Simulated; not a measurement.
**Sc2Cu (built on the sites of a database entry of Al2Au): phonon inputs changed**

Wanted: the effect of changed and faulty phonon settings on Sc2Cu (built on the sites of a database entry of Al2Au).

Main program and level: unnamed code; DFT PBEsol, scalar-relativistic, plane waves, PAW.

The structure was built from a prototype and need not be the compound's stable phase.

## Step 1: Starting point

The structure is cubic, space group Fm-3m (No. 225). Conventional cell: a = 6.302 Å, b = 6.302 Å, c = 6.302 Å, α = 90.00°, β = 90.00°, γ = 90.00°. Sc has 4 Cu at 2.73 Å nearest. Cu has 8 Sc at 2.73 Å nearest. Farther neighbours are not listed.

## Step 2: Modes at Γ

The cell comes from relaxations at this level that are not shown. The zone centre comes first: it holds the modes that light can see, as far as symmetry allows. No field response is asked, since the mesh shows no gap.

Input file input.yaml:

```yaml
crystal:
  lattice:
    - [0.0, 3.1508172729, 3.1508172729]
    - [3.1508172729, 0.0, 3.1508172729]
    - [3.1508172729, 3.1508172729, 0.0]
  atoms:
    - { symbol: Sc, position: [0.25, 0.25, 0.25] }
    - { symbol: Sc, position: [0.75, 0.75, 0.75] }
    - { symbol: Cu, position: [0.0, 0.0, 0.0] }
kpoints:
  mp_grid: { grid: [10, 10, 10] }
hamiltonian:
  xc: pbesol
scf:
  occupations: { method: methfessel_paxton, width: 0.15 }
output:
  eigenvalues: true
phonons:
  method: dfpt
```

Launch:

```
> dft run input.yaml --threads 8 --pin off --max-ram 14336MiB --backend cpu --events-out ev --progress --plain --runs-dir out
```

Numbers of over 12 decimals in the logs are rounded to 6 here.

Log:

```text
zone centre: on kpoints.mp_grid the ground state, and the responses unless they are solved on pairs of k-points, stand on 102 of the mesh's 1000 k-points, reduced under 8 symmetry operations, with k and −k counted as one. Each operation leaves every solved displacement unchanged or reverses it
Engine: dft, aarch64-unknown-linux-gnu
Pseudopotentials: kind: paw
Pseudopotential: Sc, paw, valence charge 11, recommended cutoff 420 eV (normal), Sc.paw
Pseudopotential: Cu, paw, valence charge 19, recommended cutoff 420 eV (normal), Cu.paw
Functional definition: PBEsol
  exchange = pbesol_x
  correlation = pbesol_c
Crystal: 3 atoms, lattice volume = 62.560 Å³
Basis set: ecut = 420 eV, 1243 PW (Γ), exchange–correlation on 60×60×60 points (8 copies of the dense FFT grid, shifted against one another)
Bands: 25, of which v1, the nominal top of the filled ones, is band 21 counted from 1 (20 counted from 0)
Symmetry: 48 space group operations
k-points: 102 of 1000 (irreducible under 8 space group operations, time reversal used)
Non-local potential: Sc, projectors of the file, l = 0: 3, l = 1: 2, l = 2: 3, l = 3: 1
Non-local potential: Cu, projectors of the file, l = 0: 3, l = 1: 2, l = 2: 3, l = 3: 1
PAW form: soft (Blöchl's): semilocal exchange-correlation on the pseudo side does not see the compensation charge
PAW frozen core: Sc, regenerated for the run's functional, and the local potential with it (the file was generated under x = pbe(κ = 0.804, μ = 0.219515), c = pbe(β = 0.066725))
PAW frozen core: Cu, regenerated for the run's functional, and the local potential with it (the file was generated under x = pbe(κ = 0.804, μ = 0.219515), c = pbe(β = 0.066725))
PAW one-centre angular grid: Sc, 590 points (default); XC on 64 Gauss nodes
PAW one-centre angular grid: Cu, 590 points (default); XC on 64 Gauss nodes
Initial density: superposition of atomic densities (neutral atoms: chi_scale 0, normalization atom), corrected by the library's trained network
Initial wavefunctions: pseudopotential atomic-orbital guess
Functional: x = pbesol(κ = 0.804, μ = 0.123457), c = pbesol(β = 0.046)
SCF iter   1: F=—  HF=-10811.302370 eV  |F-HF|=—  |Δ(HF+E_count)|=         —  Δρ=1.50e-2  dr2=9.91e-2  ethr=1.77e-3  ⟨swp⟩=4.1  Hψ=8538  notcnv=0
preconditioner: auto → Kerker (q_TF=auto, 2.543 Å⁻¹)  [metal: Δε(μ)=0.048 eV  Ē_g=3.966 eV  σ=0.150 eV  W_gap=0.27  n_scr=14 (ndim 8)  ℏωp=19.4 eV  f_vac=0.000  D(μ)=3.85/eV (n_scr^D=50)]
SCF iter   2: F=—  HF=-10811.288239 eV  |F-HF|=—  |Δ(HF+E_count)|=   1.41e-2  S|Δr|=    0.00e0  Δρ=2.49e-3  dr2=3.29e-3  ethr=2.42e-4  ⟨swp⟩=2.0  Hψ=4446  notcnv=0
SCF iter   3: F=—  HF=-10811.286566 eV  |F-HF|=—  |Δ(HF+E_count)|=   1.67e-3  S|Δr|=    0.00e0  Δρ=1.87e-3  dr2=2.93e-3  ethr=8.02e-6  ⟨swp⟩=2.0  Hψ=4397  notcnv=0
SCF iter   4: F=—  HF=-10811.285944 eV  |F-HF|=—  |Δ(HF+E_count)|=   6.21e-4  S|Δr|=    0.00e0  Δρ=7.07e-4  dr2=5.37e-4  ethr=7.16e-6  ⟨swp⟩=2.1  Hψ=3203  notcnv=0
SCF iter   5: F=—  HF=-10811.285826 eV  |F-HF|=—  |Δ(HF+E_count)|=   1.19e-4  S|Δr|=    0.00e0  Δρ=1.52e-4  dr2=3.33e-5  ethr=1.31e-6  ⟨swp⟩=2.0  Hψ=3420  notcnv=0
SCF iter   6: F=—  HF=-10811.285811 eV  |F-HF|=—  |Δ(HF+E_count)|=   1.47e-5  S|Δr|=    0.00e0  Δρ=4.76e-5  dr2=2.97e-6  ethr=8.12e-8  ⟨swp⟩=2.0  Hψ=3250  notcnv=0
SCF iter   7: F=—  HF=-10811.285812 eV  |F-HF|=—  |Δ(HF+E_count)|=   9.45e-7  S|Δr|=    0.00e0  Δρ=1.49e-5  dr2=2.20e-7  ethr=7.25e-9  ⟨swp⟩=2.0  Hψ=3377  notcnv=0
SCF iter   8: F=—  HF=-10811.285812 eV  |F-HF|=—  |Δ(HF+E_count)|=   1.53e-8  S|Δr|=    0.00e0  Δρ=5.65e-6  dr2=2.43e-8  ethr=5.37e-10  ⟨swp⟩=2.0  Hψ=3360  notcnv=0
SCF iter   9: F=—  HF=-10811.285812 eV  |F-HF|=—  |Δ(HF+E_count)|=   1.16e-9  S|Δr|=    0.00e0  Δρ=7.19e-7  dr2=2.48e-10  ethr=5.92e-11  ⟨swp⟩=2.0  Hψ=3315  notcnv=0
SCF iter  10: F=—  HF=-10811.285812 eV  |F-HF|=—  |Δ(HF+E_count)|=  4.00e-11  S|Δr|=    0.00e0  Δρ=1.63e-7  dr2=1.35e-11  ethr=1.00e-12  ⟨swp⟩=2.0  Hψ=3470  notcnv=0
SCF iter  11: F=-10811.285812 eV  HF=-10811.285812 eV  |F-HF|=3.64e-12  |Δ(HF+E_count)|=  3.64e-12  S|Δr|=    0.00e0  Δρ=2.49e-8  dr2=2.72e-13  ethr=1.00e-12  ⟨swp⟩=4.2  Hψ=9153  notcnv=0
SCF 1 converged in 11 iterations: F = -10811.285812 eV  dr2 = 2.72e-13
  greatest PAW one-centre occupation: 1.000 electrons in one spin orbital (limit 2), on the Cu atom at site 2 (counted from 0), in its partial waves of l = 0
DFPT response loops at Γ: preconditioner auto → Kerker (q_TF=auto, 2.543 Å⁻¹) (partly filled bands, converged f_vac=0.000); β = 1.00, the filter's whole step (`scf.mixing.beta` (0.50) is not read by the response loops under this deck's `scf.mixing.preconditioner`; to damp them name `kerker` or `kerker_dos`, under which they read `scf.mixing.beta`, and type it under 1.00, their step now; both keys bind the ground state too); Broyden in place of MSR1
SCF converged after 11 iterations
Stability not checked: this state was not tested for a lower state beside it, because cold or Methfessel-Paxton smearing, or corrected tetrahedra, fill the levels in a way that the test cannot read (fill_not_monotonic; see scf.lower_state_search)
Free energy (F): -10811.285812 eV
Harris-Foulkes:  -10811.285812 eV  (|F-HF|=3.64e-12)
Internal energy: -10811.286656 eV  (E = F + TS)
E sigma→0 (E₀):  -10811.286023 eV
Entropy (-TS):   0.000844 eV (0.281 meV/atom)
Fermi energy:    10.339768 eV
--- Per-component energies (eV) ---
  E_band       = -811.923987
  E_kinetic    = 821.226975
  E_local      = -7213.591935  (includes V_loc(G=0)·N_el)
  E_nonlocal   = 550.065152
  E_hartree    = 3035.189708
  E_xc         = -296.237670
  E_vxc        = -373.200671  (∫ρ·V_xc dr)
  E_paw        = -3482.397452  (= ΣΔE_a)
  E_vpaw       = -666.803211  (= ΣTr[D̂ρ^β])
  E_aug_tail   = 0.000264  (compensation charges beyond the density's cutoff)
  E_ewald      = -4226.005952
  E_core_change = 0.464252  (= ΣΔE_core)
  E_smearing   = 0.000844  (= −TS)
  E_closure    = -0.000000  (closes the sum)
  Σ components = -10811.285812   (vs F -10811.285812, Δ=0.00e0)
--- Band table (eV; the first three rows and the last of 102) ---
  k-point 0: bands = [... 17 lower, 6.7538, 9.3839, 9.3839, 9.3839, 10.5500, 10.5500, 13.6942, 13.6942]
  k-point 1: bands = [... 17 lower, 6.7511, 9.2911, 9.4553, 9.4553, 10.5873, 10.5873, 13.5394, 13.6168]
  k-point 2: bands = [... 17 lower, 6.7456, 9.0326, 9.6539, 9.6539, 10.7079, 10.7079, 13.1441, 13.3867]
  k-point 101: bands = [... 17 lower, 6.9524, 8.6369, 9.4978, 9.9224, 11.0243, 11.3094, 11.4238, 12.4405]
--- Phonons (Γ-DFPT): 2 representative perturbations + reference, on 102 of 1000 k-points (Σ response iterations 7) ---
  k mesh reduced under 8 symmetry operations, with k and −k counted as one. Each operation leaves every solved displacement unchanged or reverses it
  ASR residual: 1.628e-5 → 0.000e0 eV/Å²; symmetrization residual: 4.311e-6 eV/Å²
  ASR residual per site (eV/Å²): 1.31e-5 1.31e-5 1.63e-5
  Γ frequencies (cm⁻¹): 0.00 0.00 0.00 180.40 180.40 180.40 226.14 226.14 226.14
  non-analytic LO–TO correction: not included (Born effective charges unavailable; polar crystals: no LO–TO splitting at Γ)
```

The job ended after 6.8 s (8 threads of Arm Neoverse V2, shared host; peak memory 0.87 GiB).

Numbers from this step:

```yaml
volume_per_atom: 20.85 Å³
gap_on_the_k_mesh: 0 eV
sum_rule_residual_before_enforcement: 1.63e-5 eV/Å²
point_group: m-3m
highest_optical_mode_at_the_zone_centre_no_lo_to_term: 226.1 cm⁻¹
lowest_optical_zone_centre_mode: 180.4 cm⁻¹
```

Patterns of degenerate modes are one choice out of their space. The modes at Γ (shares of kinetic energy by element, %):

```csv
mode,frequency (cm⁻¹),symmetry,Sc %,Cu %
1,0.0,acoustic,59,41
2,0.0,acoustic,59,41
3,0.0,acoustic,59,41
4,180.4,T1u,41,59
5,180.4,T1u,41,59
6,180.4,T1u,41,59
7,226.1,T2g,100,0
8,226.1,T2g,100,0
9,226.1,T2g,100,0
```

Displacements in mode 4 (180.4 cm⁻¹), the largest set to 1:
```
Sc1  0.00 -0.54 -0.71
Sc2  0.00 -0.54 -0.71
Cu3  0.00  0.77  1.00
```

Displacements in mode 9 (226.1 cm⁻¹), the largest set to 1:
```
Sc1  0.00 -0.31  1.00
Sc2  0.00  0.31 -1.00
Cu3  0.00  0.00  0.00
```

Before it was imposed, the acoustic sum rule was missed by 1.6e-5 eV/Å². Small misses are needed for a sound result but don't prove that mesh and cutoff are converged. The lowest optical mode is real, 180 cm⁻¹.

## Step 3: Phonons on a q mesh

Stability and thermal properties need the whole zone. Linear response on a 2×2×2 q mesh gives force constants as far as a supercell of that size would.

input.yaml: that of step 2 with these lines changed.

```diff
@@ -19 +19,8 @@
   method: dfpt
+  qmesh: [2, 2, 2]
+  temperatures: { t_max: 1000, t_step: 50 }
+  qpath:
+    path:
+      - [[0.0, 0.0, 0.0], [0.5, 0.0, 0.5], [0.625, 0.25, 0.625]]
+      - [[0.375, 0.375, 0.75], [0.0, 0.0, 0.0], [0.5, 0.5, 0.5], [0.5, 0.25, 0.75], [0.5, 0.0, 0.5]]
+    npoints: 10
```

Log:

```text
[...]
Crystal: 3 atoms, lattice volume = 62.560 Å³
Basis set: ecut = 420 eV, 1243 PW (Γ), exchange–correlation on 60×60×60 points (8 copies of the dense FFT grid, shifted against one another)
Bands: 25, of which v1, the nominal top of the filled ones, is band 21 counted from 1 (20 counted from 0)
Symmetry: 48 space group operations
k-points: 47 of 1000
[...]
SCF iter   1: F=—  HF=-10811.302395 eV  |F-HF|=—  |Δ(HF+E_count)|=         —  Δρ=1.50e-2  dr2=9.90e-2  ethr=1.77e-3  ⟨swp⟩=4.2  Hψ=3947  notcnv=0
[...]
SCF iter  11: F=-10811.285812 eV  HF=-10811.285812 eV  |F-HF|=0.00e0  |Δ(HF+E_count)|=    0.00e0  S|Δr|=    0.00e0  Δρ=2.47e-8  dr2=2.73e-13  ethr=1.00e-12  ⟨swp⟩=4.2  Hψ=4223  notcnv=0
SCF 1 converged in 11 iterations: F = -10811.285812 eV  dr2 = 2.73e-13
[...]
phonons: the bands overlap, so this run is a metal and interpolates without the dipole-dipole term. If the crystal is really an insulator or semiconductor, its LO-TO splitting is missing
NSCF: frozen V_eff on 47 k-points
[...]
DFPT response loops at q = (0, 0, 0) (fractional): preconditioner auto → Kerker (q_TF=auto, 2.543 Å⁻¹) (partly filled bands, converged f_vac=0.000); β = 1.00, the filter's whole step (`scf.mixing.beta` (0.50) is not read by the response loops under this deck's `scf.mixing.preconditioner`; to damp them name `kerker` or `kerker_dos`, under which they read `scf.mixing.beta`, and type it under 1.00, their step now; both keys bind the ground state too); Broyden in place of MSR1
[...]
SCF converged after 11 iterations
[...]
Free energy (F): -10811.285812 eV
[...]
Internal energy: -10811.286656 eV  (E = F + TS)
E sigma→0 (E₀):  -10811.286023 eV
Entropy (-TS):   0.000844 eV (0.281 meV/atom)
Fermi energy:    10.339768 eV
[...]
--- Band table (eV; the first three rows and the last of 47) ---
  k-point 0: bands = [... 17 lower, 6.7538, 9.3839, 9.3839, 9.3839, 10.5500, 10.5500, 13.6942, 13.6942]
  k-point 1: bands = [... 17 lower, 6.7511, 9.2911, 9.4553, 9.4553, 10.5873, 10.5873, 13.5394, 13.6168]
  k-point 2: bands = [... 17 lower, 6.7456, 9.0326, 9.6539, 9.6539, 10.7079, 10.7079, 13.1441, 13.3867]
  k-point 46: bands = [... 17 lower, 6.9524, 8.6369, 9.4978, 9.9224, 11.0243, 11.3094, 11.4238, 12.4405]
--- Phonons (Γ-DFPT): 2 representative perturbations + reference (Σ response iterations 7) ---
  ASR residual: 1.632e-5 → 0.000e0 eV/Å²; symmetrization residual: 4.247e-6 eV/Å²
  ASR residual per site (eV/Å²): 1.49e-5 1.49e-5 1.63e-5
  Γ frequencies (cm⁻¹): 0.00 0.00 0.00 180.40 180.40 180.40 226.14 226.14 226.14
--- Phonons (arbitrary-q DFPT): 3 irreducible q on the 2×2×2 mesh ---
  q = [0.0000, 0.0000, 0.0000] (star 1, of the zone-centre solve; hermiticity 1.59e-6, symmetrization 9.58e-13): -0.00 0.00 0.00 180.40 180.40 180.40 226.14 226.14 226.14
  q = [0.0000, 0.0000, -0.5000] (star 4, 2 solved perturbations on 282 of 1000 k-point pairs; hermiticity 1.10e-6, symmetrization 1.31e-12): 103.82 103.82 137.39 157.41 157.41 160.93 163.87 185.13 185.13
  q = [0.0000, -0.5000, -0.5000] (star 3, 4 solved perturbations in 546 linear systems a pass and spin channel, the states on 171 of 1000 k-point pairs; hermiticity 1.48e-6, symmetrization 3.68e-12): -58.64 70.22 70.22 133.80 133.80 164.45 195.79 213.52 213.52
  sum rule: each row above includes the acoustic sum rule's correction from the zone centre's row sums; it moved no ω² by more than (0.30 cm⁻¹)²
  mesh force constants: q→R imaginary residual 4.35e-17; ASR residual 1.632e-5 → 0.000e0 eV/Å²; symmetrization residual 5.329e-15 eV/Å²
  interpolated dispersion: 62 rows × 9 modes
  density of states and harmonic sums: on the 18×18×18 q-mesh, interpolated from the force constants of a 2×2×2 supercell (no non-analytic term)
  largest difference from the sums on the solved wave vectors: F 1.58e-1 eV, S 2.12e-4 and C_V 5.54e-5 eV/K
  zero-point energy: 0.080369 eV/cell   skipped modes (ω ≤ 0): 30, of them read as no rigid motion or as one in doubt: 27 (1.168e-1 modes/cell left out, lowest -58.64 cm⁻¹)   left out of the sums: 1.30e-2 of the cell's modes: C_V's classical limit lies that fraction below 3 k_B per atom; for a crystal, a wire or a layer, F and S can be off by more, and a phonons.interpolated_qmesh denser along its periods is the remedy for the sampling
```

The job ended after 29 s (8 threads; peak memory 1.5 GiB).

This step gave:

```yaml
lowest_frequency_on_the_path: -58.64 cm⁻¹
highest_frequency_on_the_path_or_at_a_solved_wavevector: 226.1 cm⁻¹
lowest_mode_on_the_q_mesh_acoustic_modes_at_gamma_apart: -58.64 cm⁻¹
```

Frequencies (cm⁻¹) solved at each irreducible wavevector; negative means imaginary. Frequencies by wavevector, by row:

```csv
q in reciprocal lattice units,star,mode 1,mode 2,mode 3,mode 4,mode 5,mode 6,mode 7,mode 8,mode 9
0 0 0,1,0,0,0,180.4,180.4,180.4,226.1,226.1,226.1
0 0 -0.5,4,103.8,103.8,137.4,157.4,157.4,160.9,163.9,185.1,185.1
0 -0.5 -0.5,3,-58.6,70.2,70.2,133.8,133.8,164.4,195.8,213.5,213.5
```

Symmetry leaves 3 wavevectors to solve. The lowest mode among them, the acoustic zeros apart, lies at q = (0, -0.5, -0.5) and is imaginary, 58.6i cm⁻¹, so the energy falls along it.

## Step 4: Test: Anderson mixing at beta 1.5

The change under test: Anderson mixing at beta 1.5. Strong mixing can keep the SCF from settling. Against the base run the input also has no q mesh and a cap on SCF iterations.

input.yaml, the sections that differ from step 3:

```yaml
scf:
  occupations: { method: methfessel_paxton, width: 0.15 }
  max_iter: 90
  mixing: { algorithm: anderson, beta: 1.5, ndim: 1, preconditioner: none }
phonons:
  method: dfpt
# crystal, kpoints, hamiltonian, output: as in step 3
```

Log:

```text
Error: invalid value for `scf.mixing.beta`: must be finite and in (0, 1]; got 1.5
```

The job ended after 0.02 s (8 threads; peak memory 0.031 GiB).

The program refused the input before any cycle.

The program's message: “Error: invalid value for `scf.mixing.beta`: must be finite and in (0, 1]; got 1.5”

The fault put into the input: mixing far too strong.

## Step 5: Test: symmetry off

The change under test: symmetry off. The result should not change, only the cost. Against the base run the input also has no q mesh.

input.yaml, the sections that differ from step 4:

```yaml
crystal:
  lattice:
    - [0.0, 3.1508172729, 3.1508172729]
    - [3.1508172729, 0.0, 3.1508172729]
    - [3.1508172729, 3.1508172729, 0.0]
  atoms:
    - { symbol: Sc, position: [0.25, 0.25, 0.25] }
    - { symbol: Sc, position: [0.75, 0.75, 0.75] }
    - { symbol: Cu, position: [0.0, 0.0, 0.0] }
  symmetry: { detect: false }
scf:
  occupations: { method: methfessel_paxton, width: 0.15 }
# kpoints, hamiltonian, output, phonons: as in step 4
```

Log:

```text
[...]
Crystal: 3 atoms, lattice volume = 62.560 Å³
Basis set: ecut = 420 eV, 1243 PW (Γ), exchange–correlation on 60×60×60 points (8 copies of the dense FFT grid, shifted against one another)
Bands: 25, of which v1, the nominal top of the filled ones, is band 21 counted from 1 (20 counted from 0)
Symmetry: 1 space group operations
k-points: 504 of 1000 (time reversal used)
[...]
SCF iter   1: F=—  HF=-10811.302372 eV  |F-HF|=—  |Δ(HF+E_count)|=         —  Δρ=1.50e-2  dr2=9.91e-2  ethr=1.77e-3  ⟨swp⟩=4.1  Hψ=42085  notcnv=0
[...]
SCF iter  11: F=-10811.285812 eV  HF=-10811.285812 eV  |F-HF|=0.00e0  |Δ(HF+E_count)|=  1.82e-12  S|Δr|=    0.00e0  Δρ=2.49e-8  dr2=2.72e-13  ethr=1.00e-12  ⟨swp⟩=4.2  Hψ=45275  notcnv=0
SCF 1 converged in 11 iterations: F = -10811.285812 eV  dr2 = 2.72e-13
[...]
SCF converged after 11 iterations
[...]
Free energy (F): -10811.285812 eV
[...]
Internal energy: -10811.286656 eV  (E = F + TS)
E sigma→0 (E₀):  -10811.286023 eV
Entropy (-TS):   0.000844 eV (0.281 meV/atom)
Fermi energy:    10.339768 eV
[...]
--- Band table (eV; the first three rows and the last of 504) ---
  k-point 0: bands = [... 17 lower, 6.7538, 9.3839, 9.3839, 9.3839, 10.5500, 10.5500, 13.6942, 13.6942]
  k-point 1: bands = [... 17 lower, 6.7511, 9.2911, 9.4553, 9.4553, 10.5873, 10.5873, 13.5394, 13.6168]
  k-point 2: bands = [... 17 lower, 6.7456, 9.0326, 9.6539, 9.6539, 10.7079, 10.7079, 13.1441, 13.3867]
  k-point 503: bands = [... 17 lower, 6.7852, 7.7996, 10.3131, 10.3131, 11.4868, 11.4868, 12.1386, 12.1602]
[...]
k mesh reduced under 1 symmetry operation, with k and −k counted as one. Each operation leaves every solved perturbation unchanged. A smaller set is not used because the run's symmetry group and k mesh have no further operation
  ASR residual: 5.208e-5 → 0.000e0 eV/Å²; symmetrization residual: 5.767e-6 eV/Å²
  ASR residual per site (eV/Å²): 1.12e-5 9.06e-6 5.21e-5
  Γ frequencies (cm⁻¹): 0.00 0.00 0.00 180.40 180.40 180.40 226.14 226.14 226.14
[...]
```

The job ended after 98 s (8 threads; peak memory 2.7 GiB; 11 min of CPU time).

Numbers from this step:

* sum-rule residual before enforcement: 5.21e-5 eV/Å²

Patterns of degenerate modes are one choice out of their space. The modes at Γ (shares of kinetic energy by element, %):

```csv
mode,frequency (cm⁻¹),symmetry,Sc %,Cu %
1,0.0,acoustic,59,41
2,0.0,acoustic,59,41
3,0.0,acoustic,59,41
4,180.4,T1u,41,59
5,180.4,T1u,41,59
6,180.4,T1u,41,59
7,226.1,T2g,100,0
8,226.1,T2g,100,0
9,226.1,T2g,100,0
```

With symmetry off the modes at Γ move by less than 0.1 cm⁻¹.

## Step 6: Summary of results

```
highest optical mode at the zone centre (no LO-TO term), base         : 226 cm⁻¹
lowest optical zone-centre mode, base                                 : 180 cm⁻¹
highest optical mode at the zone centre (no LO-TO term), symmetry off : 226 cm⁻¹
lowest optical zone-centre mode, symmetry off                         : 180 cm⁻¹
```

What this shows: With Anderson mixing at beta 1.5 the run was refused at the start: mixing far too strong. With symmetry off the modes at Γ move by less than 0.1 cm⁻¹. The base run itself has imaginary modes: it ran to its end, but the structure is not a minimum. The q mesh stands for a supercell only 8.9 Å across, so branches between the solved wavevectors are rough. With no gap, or one that is small against the smearing, the frequencies hang on the k mesh and the smearing, most of all near Kohn anomalies. The phonon runs are without spin polarisation, although the cell has an odd electron count. The starting cell was built on a prototype and not taken from a measurement, so the phase need not exist. These are harmonic frequencies at zero temperature: anharmonic shifts, linewidths and thermal expansion are left out.

[Logs are printed without paths, hosts, clocks, repeated set-up lines and the standing remarks that a program may print on its own settings, such as how far it seeks lower states.]

[Hosts, paths, dates, database ids (printed as entryN), source tags and the programs' standing remarks are cut or masked in the printed files.]
